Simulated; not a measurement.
Entries from a set of simulations; values are calculated unless marked as measured.

## Antifluorite-type Li2O, size series (96 atoms): a short ab initio trajectory

The cell holds 96 atoms: 32 O and 64 Li. Cell: a = 9.220 Å, b = 9.220 Å, c = 9.220 Å, α = 90.0°, β = 90.0°, γ = 90.0°. It derives from Li2O (fluorite-type), repeated 2×2×2. fluorite-type Li2O (a = 4.61 A), 2 x 2 x 2 conventional cells; every coordinate displaced by a Gaussian of 0.03 A.

- method: Kohn-Sham DFT, PBE, PAW (set soft_2), plane waves
- program: unnamed code
- settings of one run: cutoff 420 eV, 1×1×1 k-mesh, fixed occupations
- cost: 3 runs, 18 min in all on 4 threads of Arm Neoverse V2, shared host (the runs of this entry)
- notes: One k-point samples the zone, so gaps and level spacings can miss the band edges. The run spans 0.40 ps, too short for its means to be equilibrium values. The pressure of 3.9 GPa is that of one thermal frame at a volume set beforehand, without the kinetic term.
- mean temperature, second half: 527.4 K
- temperature swing, second half: 61.28 K
- slope of the conserved energy against time, by least squares: 0.1877 meV/atom/ps
- free energy per atom: -326.5387 eV/atom
- density: 2.026 g/cm³
- pressure: 3.92 GPa
- r.m.s. force component: 0.6196 eV/Å
- spacing of highest filled and lowest empty level: 4.691 eV
- wall time of the 3 DFT runs: 18 min

Over the second half of 400 fs the temperature averages 527 K, rising from about 467 to 581 K (means over the first and last quarter of that half). The conserved energy stays within 0.15 meV/atom, peak to peak. The count of bonds goes from 256 in the first frame to 255 in the last, by one set of cutoffs: 1 pairs passed out of them and 0 came within.

[Hosts, paths, dates, database ids (printed as entryN), source tags and the programs' standing remarks are cut or masked in the printed files.]
